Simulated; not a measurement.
# Dielectric response of AlP (110) films, part 3 of 3

How well do thin zincblende AlP (110) films screen a perpendicular field?

Plane-wave DFT, PBE, built-in PAW (the session's first sound run).

So far, distance between the outer atoms (Å): step 6 (response with the atoms held, 10 atoms, units 5) 8.21; step 14 (16 atoms, units 8) 14.1; step 20 (24 atoms, units 12) 21.9; step 23 (24 atoms, units 12, ions relaxed) 21.9.

### 27. Band edges against the vacuum, levels PBE

This step: plane-wave DFT, PBE, built-in PAW; band edges against the vacuum, bulk levels by PBE.

System of this step: AlP (110), 12 units. The cell holds 24 atoms: 12 Al and 12 P. Its edges and angles: a = 3.861 Å, b = 5.460 Å, c = 39.234 Å, α = 90.0°, β = 90.0°, γ = 90.0°. It derives from AlP (zincblende AlP). Vacuum lies along c.

The averaged potential in the middle of the thickest slab ties the bulk's levels to the vacuum level.

Input file align.yaml:

```yaml
surface:
  bulk: { run: bulk.run }
  slab: { run: end12.run, axis: 3 }
  face: plus
  period: 1.9304
```

The run is started by

```bash
dft align-bands align.yaml -- --threads 4 --pin off
```

The job ended after 0.05 s (4 threads of Arm Neoverse V2, shared host).

This step gave:

```yaml
ionisation_energy: 5.577 eV
electron_affinity: 3.995 eV
slab_level_shift: -0.05902 eV
```

Check by hand: ionisation energy less affinity, 5.58 − (4.00) = 1.58 eV, is the bulk gap at this level.

The program warns that the averaged potential varies by 0.08 eV in the slab's middle, which these edges carry as an error.

### 28. The bulk with HSE06, k-mesh 6×6×6

This step: plane-wave DFT, HSE06, built-in PAW.

System of this step: zincblende AlP. Symmetry: F-43m, No. 216, cubic system. Conventional cell: a = 5.460 Å, b = 5.460 Å, c = 5.460 Å, α = 90.00°, β = 90.00°, γ = 90.00°. Nearest to Al lie 4 P at 2.36 Å. Nearest to P lie 4 Al at 2.36 Å. Farther neighbours are not listed.

A hybrid functional removes part of the gap error, and is affordable in the small bulk cell.

Input file input.yaml:

```yaml
crystal:
  lattice:
    - [0.0, 2.73, 2.73]
    - [2.73, 0.0, 2.73]
    - [2.73, 2.73, 0.0]
  atoms:
    - { symbol: Al, position: [0.0, 0.0, 0.0] }
    - { symbol: P, position: [0.25, 0.25, 0.25] }
kpoints:
  mp_grid: { grid: [6, 6, 6] }
hamiltonian:
  xc: hse06
scf:
  occupations: { method: fixed }
  convergence: { dr2_threshold: 1.0e-08 }
output:
  eigenvalues: true
checkpoint:
  write: bulk-hse.run
  compress: false
  write_wavefunctions: false
```

The run is started by

```bash
dft run input.yaml --threads 4 --pin off --max-ram 12288MiB --backend cpu --events-out ev --progress --plain --runs-dir out
```

Elapsed: 3.4 s, on 4 threads; peak memory 0.97 GiB; 11 s of CPU time.

This step gave:

```yaml
gap_on_the_k_mesh: 2.266 eV
```

The gap is 2.27 eV.

### 29. Band edges against the vacuum, levels HSE06

This step: plane-wave DFT, PBE, built-in PAW; band edges against the vacuum, bulk levels by HSE06.

System of this step: AlP (110), 12 units. The cell holds 24 atoms: 12 Al and 12 P. Cell: a = 3.861 Å, b = 5.460 Å, c = 39.234 Å, α = 90.0°, β = 90.0°, γ = 90.0°. It derives from AlP (zincblende AlP). Vacuum lies along c.

The same line-up with the hybrid's levels.

Input file align.yaml:

```yaml
surface:
  bulk: { run: bulk.run, levels_from: { run: bulk-hse.run } }
  slab: { run: end12.run, axis: 3 }
  face: plus
  period: 1.9304
```

The run is started by

```bash
dft align-bands align.yaml -- --threads 4 --pin off
```

Wall time 0.06 s (4 threads).

This step gave:

* ionisation energy: 6.048 eV
* electron affinity: 3.783 eV

Check by hand: ionisation energy less affinity, 6.05 − (3.78) = 2.27 eV, is the bulk gap at this level.

The program warns that the averaged potential varies by 0.08 eV in the slab's middle, which these edges carry as an error.

### 30. A changed input: basis.ecutrho_ratio = 12 and basis.ecutwfc = "550 eV"

This step: plane-wave DFT, PBE, built-in PAW.

System of this step: AlP (110), 5 units. The cell holds 10 atoms: 5 Al and 5 P. Cell: a = 3.861 Å, b = 5.460 Å, c = 25.722 Å, α = 90.0°, β = 90.0°, γ = 90.0°. It derives from AlP (zincblende AlP). Vacuum lies along c.

A run with a changed input: it repeats the earlier run at 0.05 V/Å, 5 units with basis.ecutrho_ratio to 12 and basis.ecutwfc to 550 eV.

Input file input.yaml:

```yaml
crystal:
  lattice:
    - [3.86080303, 0.0, 0.0]
    - [0.0, 5.46, 0.0]
    - [0.0, 0.0, 25.7216060506]
  atoms:
    - { symbol: Al, position: [0.5, 0.5536717979, 0.3651336577] }
    - { symbol: P, position: [0.0, 0.7595396469, 0.340475284] }
    - { symbol: Al, position: [0.0, -0.0253419146, 0.4209135684] }
    - { symbol: P, position: [0.5, 0.2282227919, 0.4241783838] }
    - { symbol: Al, position: [0.5, 0.4804843167, 0.5000000053] }
    - { symbol: P, position: [0.0, 0.7373306034, 0.4999999839] }
    - { symbol: Al, position: [0.0, -0.0253418353, 0.5790864488] }
    - { symbol: P, position: [0.5, 0.228222872, 0.5758215917] }
    - { symbol: Al, position: [0.5, 0.5536719105, 0.6348663588] }
    - { symbol: P, position: [0.0, 0.7595398105, 0.6595247176] }
kpoints:
  mp_grid: { grid: [8, 6, 1] }
hamiltonian:
  xc: pbe
scf:
  occupations: { method: fixed }
  convergence: { dr2_threshold: 1.0e-10 }
efield:
  axis: 3
  dipole_correction: true
  ramp_position: 0.97
  ramp_width: 0.06
  amplitude: 0.05
output:
  write_potential: true
  write_density: true
  volumetric_format: npy
basis:
  ecutrho_ratio: 12
  ecutwfc: "550 eV"
```

The run is started by

```bash
dft run input.yaml --threads 4 --pin off --max-ram 12288MiB --backend cpu --events-out ev --progress --plain --runs-dir out
```

Elapsed: 18 s, on 4 threads; peak memory 2.1 GiB; 70 s of CPU time.

Numbers from this step:

* gap on the k-mesh: 0.9868 eV
* dipole along the normal: 0.05476 e·Å

```csv
quantity,this run,earlier run,difference
dipole along the normal (e·Å),0.05476,0.05476,-4.3e-7
gap on the k-mesh (eV),0.9868,0.9868,-1.3e-5
```

Nothing in the table moves by 0.01 in its unit (for the dipole 0.5 % and 5e-5 e·Å).

### 31. The same run with other settings

This step: plane-wave DFT, PBE, built-in PAW, but for the change named below.

Another changed input: it repeats the earlier run at 0.05 V/Å, 5 units with scf.mixing.preconditioner to resta and hamiltonian.dispersion to d4.

Edit input.yaml of step 30 so:

```diff
@@ -20,2 +20,3 @@
   xc: pbe
+  dispersion: d4
 scf:
@@ -23,2 +24,3 @@
   convergence: { dr2_threshold: 1.0e-10 }
+  mixing: { preconditioner: resta }
 efield:
@@ -33,4 +35 @@
   volumetric_format: npy
-basis:
-  ecutrho_ratio: 12
-  ecutwfc: "550 eV"
```

It took 11 s on 4 threads; peak memory 0.94 GiB.

```csv
quantity,this run,earlier run,difference
dipole along the normal (e·Å),0.05476,0.05476,0
gap on the k-mesh (eV),0.9868,0.9868,0
```

Nothing in the table moves by 0.01 in its unit (for the dipole 0.5 % and 5e-5 e·Å).

### 32. Results

| Quantity | Value |
| --- | --- |
| electronic ε from the thickness series | 8.17 |
| static ε from the thickness series | 10.3 |
| local electronic ε, middle of 12 units | 8.21 |
| ionisation energy, levels by PBE | 5.58 eV |
| electron affinity, levels by PBE | 4.00 eV |
| ionisation energy, levels by HSE06 | 6.05 eV |
| electron affinity, levels by HSE06 | 3.78 eV |

**Reading.** The films give an electronic ε of 8.17 and a static ε of 10.3. The slope of the series and the field inside the thickest film give 8.17 and 8.21, in agreement. Ions raise ε from 8.17 to 10.3. The static value rests on two thicknesses alone. HSE06 levels deepen the valence edge by 0.47 eV on the same PBE surface dipole. The alignment warns that the averaged potential still varies by 0.08 eV in the slab's middle, which the band edges carry as an error. The in-plane lattice constants are held at typed bulk values. Semilocal functionals tend to overestimate the electronic ε a little.

[Logs are printed without paths, hosts, clocks, repeated set-up lines and the standing remarks that a program may print on its own settings, such as how far it seeks lower states.]

[Hosts, paths, dates, database ids (printed as entryN), source tags and the programs' standing remarks are cut or masked in the printed files.]

[Maps of the electrostatic potential energy from the program leave out the sawtooth potential of an applied field or a dipole correction, so their vacuum need not be flat; planar profiles and work functions include it.]
